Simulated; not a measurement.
## 3-layer 2H-TaSTe (2H stacking) in a perpendicular field

Aim: how the 3-layer 2H-TaSTe (2H stacking) screens a field along its normal, and what the field does to its bands. A positive field points along +c.

Method: plane-wave DFT, PBE-D3(BJ), built-in PAW, in the first sound run; inputs show where later runs differ.

**1. The structure**

The cell holds 9 atoms: 3 Te, 3 Ta and 3 S. Its edges and angles: a = 3.657 Å, b = 3.657 Å, c = 64.845 Å, α = 90.0°, β = 90.0°, γ = 120.0°. Regions: layer 1: 2H-TaSTe, 3 atoms (1 Te, 1 Ta and 1 S); layer 2: 2H-TaSTe, 3 atoms (1 Te, 1 Ta and 1 S); layer 3: 2H-TaSTe, 3 atoms (1 Te, 1 Ta and 1 S). Vacuum lies along c.

**2. Relaxation**

The starting cell is a guess, so the in-plane lattice and the atoms are relaxed first, with the slab cut off from its images along the normal.

Input file input.yaml:

```yaml
crystal:
  lattice:
    - [3.65726, 0.0, 0.0]
    - [-1.82863, 3.1672800682, 0.0]
    - [0.0, 0.0, 64.8452421226]
  atoms:
    - { symbol: Te, position: [0.3333333333, 0.6666666667, 0.3693408987] }
    - { symbol: Ta, position: [0.0, 0.0, 0.4006670222], spin: 1.0 }
    - { symbol: S, position: [0.3333333333, 0.6666666667, 0.4240621693] }
    - { symbol: Te, position: [0.0, 0.0, 0.4726393647] }
    - { symbol: Ta, position: [0.3333333333, 0.6666666667, 0.5039654883], spin: 1.0 }
    - { symbol: S, position: [0.0, 0.0, 0.5273606353] }
    - { symbol: Te, position: [0.3333333333, 0.6666666667, 0.5759378307] }
    - { symbol: Ta, position: [0.0, 0.0, 0.6072639543], spin: 1.0 }
    - { symbol: S, position: [0.3333333333, 0.6666666667, 0.6306591013] }
  periodic: [true, true, false]
magnetization:
  spin_polarized: true
kpoints:
  mp_grid: { grid: [12, 12, 1] }
hamiltonian:
  xc: pbe
  dispersion: d3bj
scf:
  occupations: { method: fermi_dirac, width: 0.05 }
  convergence: { dr2_threshold: 1.0e-09 }
relax:
  f_tol: 0.004
  max_steps: 90
  cell: {}
output:
  write_potential: true
  write_density: true
  volumetric_format: npy
```

Launch:

```bash
$ dft run input.yaml --threads 4 --pin off --max-ram 12288MiB --backend cpu --events-out ev --progress --plain --runs-dir out
```

Numbers of over 12 decimals in the logs are rounded to 6 here.

Log:

```text
Warning: relax.cell: scf.convergence.dr2_threshold = 1e-9 eV is looser than the 1.23959075558e-10 eV advised for a relaxation that steers and ends on the stress (1e-10 eV for each atom of the cell: 9, times the square of relax.cell.stress_2d_tol = 0.05 N/m over 26.9 Å (the atoms' height at the walk's start and 5 Å past either face), 1.856e-2 GPa, over a crystal's default 0.05). What an SCF threshold leaves in a stress goes as its square root, and in the free energy as the threshold itself, and one threshold admits the most on a small cell: [figures from the program's tests cut] Set scf.convergence.dr2_threshold to 1.23959075558e-10 eV or tighter. [rest of the remark cut]
Engine: dft, aarch64-unknown-linux-gnu
Pseudopotentials: kind: paw
Pseudopotential: Te, paw, valence charge 16, recommended cutoff 420 eV (normal), Te.paw
Pseudopotential: Ta, paw, valence charge 13, recommended cutoff 420 eV (normal), Ta.paw
Pseudopotential: S, paw, valence charge 6, recommended cutoff 420 eV (normal), S.paw
Functional definition: PBE
  parameter kappa = 0.804
  parameter beta = 0.066725
  exchange = pbe_x(kappa = kappa, mu = beta*pi^2/3)
  correlation = pbe_c(beta = beta)
Crystal: 9 atoms, lattice volume = 751.139 Å³
Basis set: ecut = 420 eV, 14497 PW (Γ), exchange–correlation on 50×50×900 points (8 copies of the dense FFT grid, shifted against one another)
Bands: 65, of which v1, the nominal top of the filled ones, is band 53 counted from 1 (52 counted from 0)
Symmetry: 6 space group operations
Space group: P3m1 (ITA 156), of the structure as read, at distance tolerance 9.1e-5 Å
Magnetic group: BNS 156.49 (UNI 1279), of the structure as read, at distance tolerance 9.1e-5 Å
k-points: 19 of 144 (time reversal used)
Non-local potential: Te, projectors of the file, l = 0: 2, l = 1: 2, l = 2: 2, l = 3: 2
Non-local potential: Ta, projectors of the file, l = 0: 3, l = 1: 2, l = 2: 2, l = 3: 1
Non-local potential: S, projectors of the file, l = 0: 2, l = 1: 2, l = 2: 2
PAW form: soft (Blöchl's): semilocal exchange-correlation on the pseudo side does not see the compensation charge
PAW one-centre angular grid: Te, 590 points (default); XC on 64 Gauss nodes
PAW one-centre angular grid: Ta, 590 points (default); XC on 64 Gauss nodes
PAW one-centre angular grid: S, 110 points (default); XC on 64 Gauss nodes
Initial density: superposition of atomic densities (neutral atoms: chi_scale 0, normalization atom)
Starting moments: Σ|m| = 3 μB on 3 of 9 sites
Initial wavefunctions: pseudopotential atomic-orbital guess
Functional: x = pbe(κ = 0.804, μ = 0.219515), c = pbe(β = 0.066725)
SCF iter   1: F=—  HF=-53452.339636 eV  |F-HF|=—  |Δ(HF+E_count)|=         —  Δρ=1.14e-2 (↑1.14e-2 ↓9.64e-3)  dr2=6.09e0  dr2_m=6.96e-2  M=2.157 μB ∫|m|=2.486 μB  β_m=0.30  ethr=3.10e-3  ⟨swp⟩=12.9  Hψ=14092  notcnv=0
Mixer restart at iter 1: flushing history
preconditioner: auto → LDOS  [metal: Δε(μ)=0.006 eV  Ē_g=7.529 eV  σ=0.050 eV  W_gap=0.03  n_scr=40 (ndim 8)  ℏωp=9.7 eV  f_vac=0.679  D(μ)=4.65/eV (n_scr^D=20)]
spin=Collinear: LDOS preconditioning applied to the charge; magnetization (m = ρ↑ − ρ↓) channel mixes plain (no charge-response kernel on spin).
SCF iter   2: F=—  HF=-53451.431515 eV  |F-HF|=—  |Δ(HF+E_count)|=   9.08e-1  Δρ=7.70e-3 (↑7.70e-3 ↓6.48e-3)  dr2=2.20e0  dr2_m=3.63e-2  M=2.139 μB ∫|m|=2.442 μB  β_m=0.51  ethr=3.10e-3  ⟨swp⟩=2.8  Hψ=3962  notcnv=0  defer=135
SCF iter   3: F=—  HF=-53451.108274 eV  |F-HF|=—  |Δ(HF+E_count)|=   3.23e-1  Δρ=2.27e-3 (↑2.20e-3 ↓2.27e-3)  dr2=9.03e-2  dr2_m=4.54e-3  M=2.066 μB ∫|m|=2.291 μB  β_m=0.62  ethr=2.10e-3  ⟨swp⟩=4.4  Hψ=5038  notcnv=0  defer=135
SCF iter   4: F=—  HF=-53451.142007 eV  |F-HF|=—  |Δ(HF+E_count)|=         —  Δρ=1.14e-3 (↑1.14e-3 ↓7.68e-4)  dr2=3.03e-2  dr2_m=4.26e-3  M=1.899 μB ∫|m|=2.037 μB  β_m=0.62  ethr=8.60e-5  ⟨swp⟩=3.0  Hψ=5274  notcnv=0  defer=138
SCF iter   5: F=—  HF=-53451.143987 eV  |F-HF|=—  |Δ(HF+E_count)|=   1.98e-3  Δρ=4.22e-4 (↑4.22e-4 ↓4.10e-4)  dr2=6.76e-3  dr2_m=9.99e-4  M=1.875 μB ∫|m|=1.987 μB  β_m=0.71  ethr=2.89e-5  ⟨swp⟩=2.8  Hψ=3943  notcnv=0  defer=138
SCF iter   6: F=—  HF=-53451.145019 eV  |F-HF|=—  |Δ(HF+E_count)|=   1.03e-3  Δρ=2.34e-4 (↑2.34e-4 ↓2.13e-4)  dr2=2.48e-3  dr2_m=2.76e-4  M=1.843 μB ∫|m|=1.939 μB  β_m=0.66  ethr=6.44e-6  ⟨swp⟩=2.9  Hψ=4849  notcnv=0  defer=138
SCF iter   7: F=—  HF=-53451.145085 eV  |F-HF|=—  |Δ(HF+E_count)|=   6.63e-5  Δρ=9.51e-5 (↑8.87e-5 ↓9.51e-5)  dr2=1.75e-5  dr2_m=5.43e-5  M=1.815 μB ∫|m|=1.899 μB  β_m=0.80  ethr=2.36e-6  ⟨swp⟩=2.8  Hψ=4419  notcnv=0  defer=138
SCF iter   8: F=—  HF=-53451.145188 eV  |F-HF|=—  |Δ(HF+E_count)|=   1.03e-4  Δρ=6.59e-5 (↑5.83e-5 ↓6.59e-5)  dr2=2.12e-5  dr2_m=2.59e-5  M=1.797 μB ∫|m|=1.877 μB  β_m=0.90  ethr=1.67e-8  ⟨swp⟩=4.0  Hψ=6187  notcnv=0  defer=138
SCF iter   9: F=—  HF=-53451.145266 eV  |F-HF|=—  |Δ(HF+E_count)|=   7.79e-5  Δρ=2.61e-5 (↑2.31e-5 ↓2.61e-5)  dr2=4.97e-5  dr2_m=2.92e-6  M=1.766 μB ∫|m|=1.841 μB  β_m=0.87  ethr=1.67e-8  ⟨swp⟩=3.8  Hψ=5736  notcnv=0  defer=138
SCF iter  10: F=—  HF=-53451.145271 eV  |F-HF|=—  |Δ(HF+E_count)|=   5.28e-6  Δρ=1.62e-5 (↑1.37e-5 ↓1.62e-5)  dr2=9.12e-6  dr2_m=1.34e-6  M=1.760 μB ∫|m|=1.834 μB  β_m=0.94  ethr=1.67e-8  ⟨swp⟩=3.0  Hψ=5087  notcnv=0  defer=138
SCF iter  11: F=—  HF=-53451.145279 eV  |F-HF|=—  |Δ(HF+E_count)|=   7.51e-6  Δρ=5.63e-6 (↑5.63e-6 ↓5.55e-6)  dr2=9.76e-7  dr2_m=1.16e-7  M=1.750 μB ∫|m|=1.824 μB  β_m=0.82  ethr=8.69e-9  ⟨swp⟩=3.0  Hψ=4889  notcnv=0  defer=138
SCF iter  12: F=—  HF=-53451.145279 eV  |F-HF|=—  |Δ(HF+E_count)|=   4.98e-7  Δρ=2.34e-6 (↑2.34e-6 ↓1.84e-6)  dr2=1.18e-7  dr2_m=2.42e-8  M=1.748 μB ∫|m|=1.821 μB  β_m=0.91  ethr=9.30e-10  ⟨swp⟩=3.1  Hψ=5277  notcnv=0  defer=138
SCF iter  13: F=—  HF=-53451.145280 eV  |F-HF|=—  |Δ(HF+E_count)|=   9.84e-8  Δρ=1.47e-6 (↑1.06e-6 ↓1.47e-6)  dr2=1.45e-7  dr2_m=9.41e-9  M=1.747 μB ∫|m|=1.821 μB  β_m=0.96  ethr=1.13e-10  ⟨swp⟩=3.1  Hψ=4949  notcnv=0  defer=138
SCF iter  14: F=—  HF=-53451.145280 eV  |F-HF|=—  |Δ(HF+E_count)|=   1.96e-8  Δρ=1.03e-6 (↑6.77e-7 ↓1.03e-6)  dr2=1.36e-7  dr2_m=4.77e-9  M=1.747 μB ∫|m|=1.821 μB  β_m=0.98  ethr=1.13e-10  ⟨swp⟩=2.3  Hψ=3375  notcnv=0  defer=138
SCF iter  15: F=—  HF=-53451.145280 eV  |F-HF|=—  |Δ(HF+E_count)|=   8.43e-9  Δρ=5.81e-7 (↑4.85e-7 ↓5.81e-7)  dr2=1.88e-8  dr2_m=1.36e-9  M=1.747 μB ∫|m|=1.821 μB  β_m=0.91  ethr=1.13e-10  ⟨swp⟩=2.2  Hψ=3246  notcnv=0  defer=138
[...]
relax step   6: F+E_penalty+E_count = -53452.52409156 eV  Δ(F+E_penalty+E_count) = -1.246e-4 eV  max|allowed force component| = 2.062e-3 eV/Å  Δτ_max = 0.0066 Å  P = -0.001 N/m  Ω = 676.995 Å³  energy of the carried Pulay correction = +3.695e-3 eV  fix = [c, alpha, beta]  reactions: c -0.000 N/m  (10 SCF iters, accepted)
Basis set: ecut = 420 eV, 13183 PW (Γ), exchange–correlation on 48×48×900 points (8 copies of the dense FFT grid, shifted against one another)
Initial wavefunctions: pseudopotential atomic-orbital guess (no wavefunctions were taken with the density)
iter 1 solved again at ethr=3.98e-7 eV; its pass at ethr=3.10e-3 eV (dr2=4.18e-4 eV) is discarded
SCF iter   1: F=—  HF=-53452.521118 eV  |F-HF|=—  |Δ(HF+E_count)|=         —  Δρ=2.59e-5 (↑2.59e-5 ↓2.58e-5)  dr2=2.19e-6  dr2_m=2.28e-9  M=0.372 μB ∫|m|=0.378 μB  β_m=0.65  ethr=3.98e-7  ⟨swp⟩=6.5  Hψ=26551  notcnv=0
preconditioner: auto → LDOS  [metal: Δε(μ)=0.005 eV  Ē_g=7.933 eV  σ=0.050 eV  W_gap=0.03  n_scr=34 (ndim 8)  ℏωp=10.2 eV  f_vac=0.691  D(μ)=10.20/eV (n_scr^D=34)]
spin=Collinear: LDOS preconditioning applied to the charge; magnetization (m = ρ↑ − ρ↓) channel mixes plain (no charge-response kernel on spin).
SCF iter   2: F=—  HF=-53452.521220 eV  |F-HF|=—  |Δ(HF+E_count)|=   1.02e-4  Δρ=8.90e-6 (↑8.90e-6 ↓8.84e-6)  dr2=3.82e-7  dr2_m=5.07e-10  M=0.372 μB ∫|m|=0.378 μB  β_m=0.55  ethr=2.09e-9  ⟨swp⟩=3.5  Hψ=5871  notcnv=0
SCF iter   3: F=—  HF=-53452.521221 eV  |F-HF|=—  |Δ(HF+E_count)|=   5.96e-7  Δρ=2.66e-6 (↑2.66e-6 ↓2.64e-6)  dr2=2.88e-8  dr2_m=2.20e-10  M=0.372 μB ∫|m|=0.378 μB  β_m=0.63  ethr=3.64e-10  ⟨swp⟩=3.6  Hψ=5182  notcnv=0
SCF iter   4: F=—  HF=-53452.521221 eV  |F-HF|=—  |Δ(HF+E_count)|=   9.74e-8  Δρ=3.12e-7 (↑3.08e-7 ↓3.12e-7)  dr2=1.12e-9  dr2_m=1.69e-10  M=0.372 μB ∫|m|=0.378 μB  β_m=0.77  ethr=2.75e-11  ⟨swp⟩=3.4  Hψ=5449  notcnv=0
SCF iter   5: F=-53452.521221 eV  HF=-53452.521221 eV  |F-HF|=3.64e-10  |Δ(HF+E_count)|=   6.89e-9  Δρ=1.16e-7 (↑1.16e-7 ↓1.09e-7)  dr2=1.34e-10  dr2_m=6.81e-11  M=0.372 μB ∫|m|=0.378 μB  ethr=1.00e-12  ⟨swp⟩=13.0  Hψ=20616  notcnv=0
SCF 7 converged in 5 iterations: F = -53452.521221 eV  dr2 = 1.34e-10
relax step   7: F+E_penalty+E_count = -53452.52122080 eV  Δ(F+E_penalty+E_count) = +2.871e-3 eV  max|allowed force component| = 1.761e-3 eV/Å  Δτ_max = 0.0000 Å  P = -0.025 N/m  Ω = 676.995 Å³  fix = [c, alpha, beta]  reactions: c -0.000 N/m  stress off target by 2.47e-2 N/m on what of the cell is left free  SCF on the basis re-selected at this cell (its energy is not comparable with the rows above)  (5 SCF iters)
basis re-selected at this cell: Δ(F+E_penalty+E_count) = +2.871e-3 eV, ΔP = -0.023 N/m vs the last step (what re-selecting the basis moved, of the pressure what is left beyond the Pulay correction that the steps carried, after the strain that the cell walked since its last selection, with what the two solves' SCF thresholds leave and, on support functions, any second-order correction that the steps lacked; it is no measure of the basis error at this ecutwfc). The dense FFT grid was sized anew with the basis: this SCF ran on 24×24×450 points, the steps before it on 25×25×450, so part of this shift can come from that change (see relax.cell in the input reference). [rest of the remark cut]
WARN: The output density's exchange-correlation potential varies sharply where the density is thin. Do not read a vacuum level from v_tot or v_xc, or from such a field of the output density. On a cell that repeats whose density bears no net charge and no dipole along the vacuum's axis use v_es (v_loc + v_h of the components); under efield.dipole_correction with no amplitude use v_es + v_field, which holds any externa [...]
SCF converged after 5 iterations
Magnetization: 0.3718 μB (52.6859 up, 52.3141 down)
Absolute magnetization: 0.3778 μB (∫|ρ↑−ρ↓|, with the PAW one-centre terms)
Spin contamination: 0.0493 ħ² per cell (⟨S²⟩ above its minimum at these occupations)
Per-site moments (μB) at R_I (Å): [(4.160295036262876e-6, 1.153979), (0.000124337, 1.017096), (1.679285610654646e-5, 1.017096), (0.00176162, 1.154343), (0.013664, 1.017325), (0.00233901, 1.017325), (0.017840, 1.157013), (0.128288, 1.015907), (0.025621, 1.015907)]
Free energy (F): -53452.521221 eV
Harris-Foulkes:  -53452.521221 eV  (|F-HF|=3.64e-10)
Internal energy: -53452.440260 eV  (E = F + TS)
E sigma→0 (E₀):  -53452.480740 eV
Entropy (-TS):   -0.080961 eV (-8.996 meV/atom)
Fermi energy:    -5.096133 eV
--- Per-component energies (eV) ---
  E_band       = -2914.785423
  E_kinetic    = 1965.988798
  E_local      = -955991.001194  (includes V_loc(G=0)·N_el)
  E_nonlocal   = -802.132009
  E_hartree    = 477299.132152
  E_xc         = -1322.375664
  E_vxc        = -1190.694337  (∫ρ·V_xc dr)
  E_paw        = -40978.671958  (= ΣΔE_a)
  E_vpaw       = -1495.209440  (= ΣTr[D̂ρ^β])
  E_aug_tail   = -0.000064  (compensation charges beyond the density's cutoff)
  E_ewald      = 466380.402864
  E_disp       = -3.783186  (pairwise vdW)
  E_smearing   = -0.080961  (= −TS)
  E_closure    = 0.000000  (closes the sum)
  Σ components = -53452.521221   (vs F -53452.521221, Δ=0.00e0)
--- Forces (eV/Å), atoms counted from 1 ---
  atom   1  Te     0.00000000     0.00000000     0.00029388
  atom   2  Ta    -0.00000000     0.00000000    -0.00028921
  atom   3  S      0.00000000     0.00000000     0.00001528
  atom   4  Te     0.00000000    -0.00000000     0.00176173
  atom   5  Ta     0.00000000    -0.00000000    -0.00130621
  atom   6  S      0.00000000    -0.00000000     0.00093413
  atom   7  Te    -0.00000000     0.00000000     0.00011149
  atom   8  Ta    -0.00000000     0.00000000    -0.00063169
  atom   9  S      0.00000000     0.00000000    -0.00088690
  max |Σ_I F_I| component: 2.51e-6 eV/Å
--- 2D stress c σ (N/m, compression-positive) ---
       -0.024731       0.000000      -0.000000
        0.000000      -0.024731       0.000000
       -0.000000       0.000000      -0.000000
  P = ½ c Tr σ = -0.0247 N/m
--- Band table (eV; the first three rows and the last of 38) ---
  k-point 0 ↑: bands = [... 49 lower, -5.3880, -5.3880, -4.3667, -4.0562, -3.8507, -2.0699, -2.0699, -2.0579, ... 8 higher]
  k-point 1 ↑: bands = [... 49 lower, -5.5240, -5.4808, -4.4365, -4.2234, -4.0984, -2.1414, -2.1152, -2.0749, ... 8 higher]
  k-point 2 ↑: bands = [... 49 lower, -5.6880, -5.6511, -4.7430, -4.6825, -4.6682, -2.7270, -2.6398, -2.4924, ... 8 higher]
  k-point 18 ↓: bands = [... 49 lower, -6.7436, -6.6986, -4.8168, -4.7335, -4.6509, -3.1947, -3.1683, -3.0987, ... 8 higher]
  the weakly bound empty levels are not read free of the cell's end (no_gap_told)
--- Relaxed structure (6 steps of the walk, 6 accepted, 1 SCFs on fresh bases) ---
  F+E_penalty+E_count = -53452.52122080 eV   max|allowed force component| = 1.761e-3 eV/Å   (the final SCF, on the basis selected at the relaxed cell)
  cell:  # Å, volume = 676.9947 Å³
    - [3.472068, 0.0, 0]
    - [-1.736034, 3.006899, 0]
    - [0, 0, 64.8452421226]
  atoms:
    - { symbol: Te, position: [0.333333, 0.666667, 0.374455] }
    - { symbol: Ta, position: [8.820451005338261e-18, -2.1701890401338497e-17, 0.404548] }
    - { symbol: S, position: [0.333333, 0.666667, 0.426688] }
    - { symbol: Te, position: [2.7407653168003953e-18, -2.170189040133849e-17, 0.473845] }
    - { symbol: Ta, position: [0.333333, 0.666667, 0.503957] }
    - { symbol: S, position: [-2.8386312524161194e-18, -2.17018904013385e-17, 0.526112] }
    - { symbol: Te, position: [0.333333, 0.666667, 0.573240] }
    - { symbol: Ta, position: [-8.568419203663055e-18, -2.1701890401338497e-17, 0.603494] }
    - { symbol: S, position: [0.333333, 0.666667, 0.625558] }
```

Elapsed: 13 min, on 4 threads of Arm Neoverse V2, shared host; peak memory 2.2 GiB; 49 min of CPU time.

Relaxation path:

| step | energy less that of the first step (eV) | largest force component (eV/Å) | volume (Å³) |
| --- | --- | --- | --- |
| 1 | 0.0000 | 1.7325 | 751.14 |
| 2 | -0.9669 | 1.5279 | 707.32 |
| 3 | -1.3431 | 0.2974 | 667.34 |
| 4 | -1.3779 | 0.1132 | 676.74 |
| 5 | -1.3787 | 0.0222 | 677.19 |
| 6 | -1.3788 | 0.0021 | 676.99 |
| 7* | -1.3759 | 0.0018 | 676.99 |

Relaxation steps marked * repeat the geometry before them on a plane-wave basis chosen anew for their cell, so energy and pressure can jump there.

The run keeps the 6 symmetry operations that it works with, so distortions that break them were not tested.

| cell as run | before | after | change |
| --- | --- | --- | --- |
| a (Å) | 3.657 | 3.472 | -5.1 % |
| b (Å) | 3.657 | 3.472 | -5.1 % |

The atoms that moved most (Å, along periodic axes as changes of fractional coordinates times the final cell, across vacuum about the mean position):

| atom | dx | dy | dz | length |
| --- | --- | --- | --- | --- |
| Te1 | 0.000 | 0.000 | 0.332 | 0.332 |
| S9 | 0.000 | 0.000 | -0.331 | 0.331 |
| Ta2 | 0.000 | 0.000 | 0.252 | 0.252 |
| Ta8 | 0.000 | 0.000 | -0.244 | 0.244 |
| Te7 | 0.000 | 0.000 | -0.175 | 0.175 |
| S3 | 0.000 | 0.000 | 0.170 | 0.170 |
| S6 | 0.000 | 0.000 | -0.081 | 0.081 |
| Te4 | 0.000 | 0.000 | 0.078 | 0.078 |

This step gave:

| Property | Result |
| --- | --- |
| energy at zero smearing | -53452.4807 eV |
| total moment | 0.3718 μB |

Site moment by atom:

| atom | site moment (μB) |
| --- | --- |
| Te1 | 0.000 |
| Ta2 | 0.000 |
| S3 | 0.000 |
| Te4 | 0.002 |
| Ta5 | 0.014 |
| S6 | 0.002 |
| Te7 | 0.018 |
| Ta8 | 0.128 |
| S9 | 0.026 |

The lattice constant a goes from 3.657 to 3.472 Å.

(Part 1 of 4 ends here.)

[Logs are printed without paths, hosts, clocks, repeated set-up lines and the standing remarks that a program may print on its own settings, such as how far it seeks lower states.]

[Hosts, paths, dates, database ids (printed as entryN), source tags and the programs' standing remarks are cut or masked in the printed files.]

[Maps of the electrostatic potential energy from the program leave out the sawtooth potential of an applied field or a dipole correction, so their vacuum need not be flat; planar profiles and work functions include it.]
